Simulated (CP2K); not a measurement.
# Inner-shell spectrum of sulfamide

Wanted: line positions and strengths at the O K edge of sulfamide.

Main program and level: CP2K 2026.2; linear-response TDDFT with core-valence separation, all-electron GAPW.

This is a report of a sequence of runs, with most program output left out.

## 1. Starting point

Bond lengths: N1–S2 1.648 Å, S2–N3 1.661 Å, S2–O4 1.436 Å, S2–O5 1.435 Å, N1–H6 1.017 Å, N1–H7 1.015 Å, N3–H8 1.021 Å, N3–H9 1.022 Å. Angles: N1–S2–N3 96.4°, N1–S2–O4 108.6°, N1–S2–O5 109.6°, N3–S2–O4 106.1°, N3–S2–O5 107.2°, O4–S2–O5 125.1°, S2–N1–H6 112.2°, S2–N1–H7 113.6°, H6–N1–H7 116.4°, S2–N3–H8 108.9°, S2–N3–H9 108.4°, H8–N3–H9 110.1°.

## 2. Relaxing the start structure

The start structure is a rough guess, built from the bonding pattern.

File run.inp:

```
&GLOBAL
  PROJECT mol
  RUN_TYPE GEO_OPT
  PRINT_LEVEL LOW
  PREFERRED_DIAG_LIBRARY SCALAPACK
&END GLOBAL
&MOTION
  &GEO_OPT
    OPTIMIZER BFGS
    MAX_ITER 60
    MAX_FORCE 6.0E-4
    MAX_DR 6.0E-3
    RMS_DR 3.0E-3
  &END GEO_OPT
&END MOTION
&FORCE_EVAL
  &DFT
    BASIS_SET_FILE_NAME BASIS_MOLOPT_UZH
    POTENTIAL_FILE_NAME POTENTIAL_UZH
    CHARGE 0
    &MGRID
      CUTOFF 320
      REL_CUTOFF 40
    &END MGRID
    &SCF
      EPS_SCF 1.0E-6
      MAX_SCF 60
    &END SCF
    &XC
      &XC_FUNCTIONAL PBE
      &END XC_FUNCTIONAL
    &END XC
  &END DFT
  &SUBSYS
    &CELL
      ABC 11 11 11
      PERIODIC XYZ
    &END CELL
    &TOPOLOGY
      &CENTER_COORDINATES
      &END CENTER_COORDINATES
    &END TOPOLOGY
    &COORD
      N    -1.373500    0.022500   -0.315800
      S     0.026100   -0.658600    0.224700
      N     1.010400    0.628300   -0.141600
      O    -0.021000   -0.727300    1.658600
      O     0.402200   -1.739700   -0.640800
      H    -1.366200    0.167400   -1.322000
      H    -1.690100    0.803600    0.249500
      H     1.077700    1.236900    0.675500
      H     1.934400    0.267000   -0.388000
    &END COORD
    &KIND N
      BASIS_SET TZV2P-MOLOPT-PBE-GTH-q5
      POTENTIAL GTH-PBE-q5
    &END KIND
    &KIND S
      BASIS_SET TZV2P-MOLOPT-PBE-GTH-q6
      POTENTIAL GTH-PBE-q6
    &END KIND
    &KIND O
      BASIS_SET TZV2P-MOLOPT-PBE-GTH-q6
      POTENTIAL GTH-PBE-q6
    &END KIND
    &KIND H
      BASIS_SET TZV2P-MOLOPT-PBE-GTH-q1
      POTENTIAL GTH-PBE-q1
    &END KIND
  &END SUBSYS
&END FORCE_EVAL
```

On the command line:

```sh
OMP_NUM_THREADS=2 cp2k.psmp -i run.inp -o run.out
```

Run time: 4.6 min. Hardware: 2 threads of Arm Neoverse V1, shared host; peak memory 0.76 GiB.

The optimisation converged. Bond lengths (Å): N1–S2 1.656, S2–N3 1.680, S2–O4 1.444, S2–O5 1.442, N–H 1.020.

## 3. O K edge, PBEh(45%), aug-cc-pVDZ

One atom of each bonding pattern is excited: O4 (bonded to S). In this conformer some atoms with the same bonds differ in their surroundings; their lines aren't computed.

File run.inp:

```
&GLOBAL
  PROJECT mol
  RUN_TYPE ENERGY
  PRINT_LEVEL LOW
  PREFERRED_DIAG_LIBRARY SCALAPACK
&END GLOBAL
&FORCE_EVAL
  &DFT
    BASIS_SET_FILE_NAME EMSL_BASIS_SETS
    POTENTIAL_FILE_NAME POTENTIAL
    AUTO_BASIS RI_XAS MEDIUM
    CHARGE 0
    &MGRID
      CUTOFF 300
      REL_CUTOFF 50
      NGRIDS 5
    &END MGRID
    &QS
      METHOD GAPW
    &END QS
    &POISSON
      PERIODIC NONE
      PSOLVER WAVELET
    &END POISSON
    &SCF
      SCF_GUESS ATOMIC
      EPS_SCF 1.0E-07
      MAX_SCF 60
    &END SCF
    &XC
      &XC_FUNCTIONAL
        &HYB_GGA_XC_PBEH
          _BETA 0.45
        &END HYB_GGA_XC_PBEH
      &END XC_FUNCTIONAL
      &HF
        FRACTION 0.45
        &MEMORY
          MAX_MEMORY 3600
        &END MEMORY
      &END HF
    &END XC
    &XAS_TDP
      &DONOR_STATES
        DEFINE_EXCITED BY_INDEX
        ATOM_LIST 4
        STATE_TYPES 1s
        N_SEARCH 9
        LOCALIZE
      &END DONOR_STATES
      TAMM_DANCOFF T
      N_EXCITED 30
      GRID O 150 200
      &KERNEL
        RI_REGION 3
        &XC_FUNCTIONAL
          &HYB_GGA_XC_PBEH
            _BETA 0.45
          &END HYB_GGA_XC_PBEH
        &END XC_FUNCTIONAL
        &EXACT_EXCHANGE
          FRACTION 0.45
        &END EXACT_EXCHANGE
      &END KERNEL
    &END XAS_TDP
    &LOCALIZE
    &END LOCALIZE
  &END DFT
  &SUBSYS
    &CELL
      ABC 12 12 12
      PERIODIC NONE
    &END CELL
    &TOPOLOGY
      &CENTER_COORDINATES
      &END CENTER_COORDINATES
    &END TOPOLOGY
    &COORD
      N    -1.462724   -0.032484   -0.261253
      S     0.020712   -0.574936    0.235650
      N     1.114603    0.638492   -0.155341
      O    -0.084329   -0.670565    1.672759
      O     0.370050   -1.681230   -0.620333
      H    -1.472862    0.216860   -1.250865
      H    -1.806131    0.724988    0.329546
      H     1.401697    1.152461    0.678977
      H     1.918985    0.226413   -0.629140
    &END COORD
    &KIND N
      BASIS_SET aug-cc-pVDZ
      POTENTIAL ALL
    &END KIND
    &KIND S
      BASIS_SET aug-cc-pVDZ
      POTENTIAL ALL
    &END KIND
    &KIND O
      BASIS_SET aug-cc-pVDZ
      POTENTIAL ALL
    &END KIND
    &KIND H
      BASIS_SET aug-cc-pVDZ
      POTENTIAL ALL
    &END KIND
  &END SUBSYS
&END FORCE_EVAL
```

Run time: 53 s. Hardware: 2 threads; peak memory 1.5 GiB.

155 basis functions. The leading line of an atom is its first one with 35 % of the strongest within 2.5 eV of its lowest line over the strength cut. The first lines with a strength over 0.0015, states within 0.01 eV together:

| atom | energy (eV) | states | strength, one atom |
| --- | --- | --- | --- |
| O4 (bonded to S) | 530.54 | 1 | 0.0213 |
|  | 531.44 | 1 | 0.0224 |
|  | 531.59 | 1 | 0.0178 |
|  | 531.62 | 1 | 0.0150 |
|  | 532.42 | 1 | 0.0037 |
|  | 532.62 | 1 | 0.0043 |
|  | 532.87 | 1 | 0.0023 |

On this uncorrected scale the thresholds (GW2X ionisation energy less its shift, from the run below) lie at O4 533.1 eV; lines above them are discretised continuum.

Broadened with Gaussians of full width 0.5 eV, alike atoms added (oscillator strength per eV; rows of zeros left out):

| E (eV) | sum |
| --- | --- |
| 530.00 | 0.002 |
| 530.25 | 0.016 |
| 530.50 | 0.039 |
| 530.75 | 0.025 |
| 531.00 | 0.010 |
| 531.25 | 0.044 |
| 531.50 | 0.095 |
| 531.75 | 0.063 |
| 532.00 | 0.013 |
| 532.25 | 0.007 |
| 532.50 | 0.015 |
| 532.75 | 0.014 |
| 533.00 | 0.013 |
| 533.25 | 0.009 |
| 533.50 | 0.005 |
| 533.75 | 0.004 |
| 534.00 | 0.003 |
| 534.25 | 0.003 |
| 534.50 | 0.003 |
| 534.75 | 0.002 |
| 535.00 | 0.002 |
| 535.25 | 0.002 |
| 535.50 | 0.002 |
| 535.75 | 0.004 |
| 536.00 | 0.008 |
| 536.25 | 0.013 |
| 536.50 | 0.014 |
| 536.75 | 0.012 |
| 537.00 | 0.007 |
| 537.25 | 0.003 |
| 537.50 | 0.003 |
| 537.75 | 0.004 |
| 538.00 | 0.002 |
| 538.25 | 0.001 |
| 538.50 | 0.003 |
| 538.75 | 0.008 |
| 539.00 | 0.006 |
| 539.25 | 0.002 |

## 4. GW2X correction, O K edge

Changed: GW2X switched on. The orbitals of the earlier run with this functional and basis are copied in, so most of the SCF is skipped.

Edit run.inp of step 3 so:

```diff
@@ -25,3 +25,3 @@
     &SCF
-      SCF_GUESS ATOMIC
+      SCF_GUESS RESTART
       EPS_SCF 1.0E-07
@@ -64,2 +64,4 @@
       &END KERNEL
+      &GW2X
+      &END GW2X
     &END XAS_TDP
```

Elapsed: 20 s, on 2 threads; peak memory 1.5 GiB.

The closing ENERGY line (-658.424 Ha) differs from the SCF total energy (-660.140 Ha); it is printed after the GW2X step and isn't used here.

Against PBEh(45%) in aug-cc-pVDZ, the leading line moves by +4.63 eV, to 535.17 eV.

| atom | GW2X shift (eV) | core ionisation energy (eV) | leading line (eV) | term value (eV) |
| --- | --- | --- | --- | --- |
| O4 | 4.63 | 537.76 | 535.17 | 2.59 |

## 5. Another functional, O K edge

Changed: functional from PBEh(45%) to PBEh(60%).

Edit run.inp of step 3 so:

```diff
@@ -32,3 +32,3 @@
         &HYB_GGA_XC_PBEH
-          _BETA 0.45
+          _BETA 0.60
         &END HYB_GGA_XC_PBEH
@@ -36,3 +36,3 @@
       &HF
-        FRACTION 0.45
+        FRACTION 0.6
         &MEMORY
@@ -57,3 +57,3 @@
           &HYB_GGA_XC_PBEH
-            _BETA 0.45
+            _BETA 0.60
           &END HYB_GGA_XC_PBEH
@@ -61,3 +61,3 @@
         &EXACT_EXCHANGE
-          FRACTION 0.45
+          FRACTION 0.6
         &END EXACT_EXCHANGE
```

The job ended after 50 s (2 threads; peak memory 1.5 GiB).

Against PBEh(45%) in aug-cc-pVDZ, the leading line moves by +6.00 eV, to 536.54 eV; the strength of O4's goes from 0.0213 to 0.0420. The next line of O4 over the strength cut lies 1.23 eV higher, against 0.90.

## 6. Another basis, O K edge

Changed: basis from aug-cc-pVDZ to pc-1.

Edit run.inp of step 3 so:

```diff
@@ -89,3 +89,3 @@
     &KIND N
-      BASIS_SET aug-cc-pVDZ
+      BASIS_SET pc-1
       POTENTIAL ALL
@@ -93,3 +93,3 @@
     &KIND S
-      BASIS_SET aug-cc-pVDZ
+      BASIS_SET pc-1
       POTENTIAL ALL
@@ -97,3 +97,3 @@
     &KIND O
-      BASIS_SET aug-cc-pVDZ
+      BASIS_SET pc-1
       POTENTIAL ALL
@@ -101,3 +101,3 @@
     &KIND H
-      BASIS_SET aug-cc-pVDZ
+      BASIS_SET pc-1
       POTENTIAL ALL
```

Elapsed: 31 s, on 2 threads; peak memory 1.1 GiB.

Against PBEh(45%) in aug-cc-pVDZ, the leading line moves by -0.46 eV, to 530.08 eV; the strength of O4's goes from 0.0213 to 0.0354. The next line of O4 over the strength cut lies 0.99 eV higher, against 0.90.

| atom | energy (eV) | states | strength, one atom |
| --- | --- | --- | --- |
| O4 (bonded to S) | 530.08 | 1 | 0.0354 |
|  | 531.07 | 1 | 0.0262 |
|  | 531.40 | 1 | 0.0219 |
|  | 531.88 | 1 | 0.0065 |

## 7. The O K edge level by level

| level | exact exchange (%) | O4 (eV) |
| --- | --- | --- |
| PBEh(45%) | 45 | 530.54 |
| PBEh(60%) | 60 | 536.54 |
| PBEh(45%) + GW2X | 45 | 535.17 |

Leading lines.

## 8. Summary of results

```
O 1s ionisation energy, PBEh(45%) + GW2X  : O4 537.76 eV
O K edge, leading lines, PBEh(45%) + GW2X : O4 535.17 eV
```

**Reading.** At the O K edge the leading line of O4 moves from 530.5 eV (PBEh(45%)) to 536.5 eV (PBEh(60%)); with GW2X it lies at 535.2 eV (PBEh(45%)). Lines are vertical, at one geometry, with no vibrational structure. GW2X ionisation energies and lines can be off by 1 to 2 eV either way, and a good line position may hide errors that cancel. Atoms with the same bonds but other surroundings in this conformer are left out. These values hold no scalar relativity, about 0.4 eV for O 1s. Rydberg lines, and the discretised continuum above threshold, depend on the basis and the box.

[Logs are printed without paths, hosts, clocks, repeated set-up lines and the standing remarks that a program may print on its own settings, such as how far it seeks lower states.]

[Hosts, paths, dates, database ids (printed as entryN), source tags and the programs' standing remarks are cut or masked in the printed files.]
